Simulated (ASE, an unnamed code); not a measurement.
**What do other settings change for LaAg(100)/Pb(100) interface (59 atoms)?**

The cell holds 59 atoms: 16 La, 16 Ag and 27 Pb. Its edges and angles: a = 10.568 Å, b = 10.568 Å, c = 25.354 Å, α = 90.0°, β = 90.0°, γ = 90.0°. It derives from LaAg and Pb. CsCl-type LaAg(100), 2 repeat layers, 8 surface cells, strained -0.63 and -0.63 %; fcc Pb(100), 3 layers, 9 cells, +0.64 and +0.64 %; outer planes 2.76 Å apart, 12 Å of vacuum above; not relaxed, displaced by a Gaussian of 0.02 Å. Regions: LaAg, 32 atoms (16 La and 16 Ag); Pb, 27 atoms (27 Pb). Vacuum lies along c.

Geometry: as built.

Reference run: Kohn-Sham DFT, PBE, PAW (set soft_2), plane waves (unnamed code), cutoff 420 eV, k-mesh 2×2×1, cold smearing of 0.15 eV.

```
r.m.s. force component                           : 0.2154 eV/Å
spacing of highest filled and lowest empty level : 0.0037 eV
SCF cycles                                       : 12
time                                             : 1.9 min on 8 threads of Intel Xeon Platinum 8488C (Sapphire Rapids), shared host
```

In doubt: too few empty bands were carried (in some of the runs), so the values of those runs are not to be relied on.

**Question.** The same geometry is run again with each of these changes. How far do the results move, and how long does each run take?
- isolated slab (cell lengthened by the program)
- support functions medium
- support functions low
- scf.n_extra_bands = 16

Each row is set against the plane-wave reference (Kohn-Sham DFT, PBE, PAW (set soft_2), plane waves; r.m.s. force component 0.215 eV/Å). Energies are set beside the reference only for runs with its functional, potentials and electron count. Times are for 8 threads of Intel Xeon Platinum 8488C (Sapphire Rapids), shared host. The reference's time includes the DOS and grids, which some other runs skip.

| run | Δ force, r.m.s. (meV/Å) | share of r.m.s. force (%) | Δ energy (meV/atom) | cycles | time | host memory (GiB) |
| --- | --- | --- | --- | --- | --- | --- |
| reference | - | - | - | 12 | 1.9 min | 11 |
| isolated slab (cell lengthened by the program) | 1.68 | 0.782 | 0.710 | 14 | 6.7 min | 13 |
| support functions medium | 0.43 | 0.200 | -1.09 | 21 | 2.3 min | 5.4 |
| support functions low | 0.496 | 0.231 | -1.09 | 18 | 2.1 min | 5.3 |
| scf.n_extra_bands = 16 | 0.029 | 0.0133 | 0.001 | 12 | 96 s | 11 |

Among numerical settings the force difference runs from 0.029 meV/Å (scf.n_extra_bands = 16) to 0.50 meV/Å (support functions low). Differences between support functions and plane waves include what basis error the plane-wave run still has. The slab bears a dipole and has periodic images along its normal, so a spurious field crosses the vacuum.

[Logs are printed without paths, hosts, clocks, repeated set-up lines and the standing remarks that a program may print on its own settings, such as how far it seeks lower states.]

[Hosts, paths, dates, database ids (printed as entryN), source tags and the programs' standing remarks are cut or masked in the printed files.]
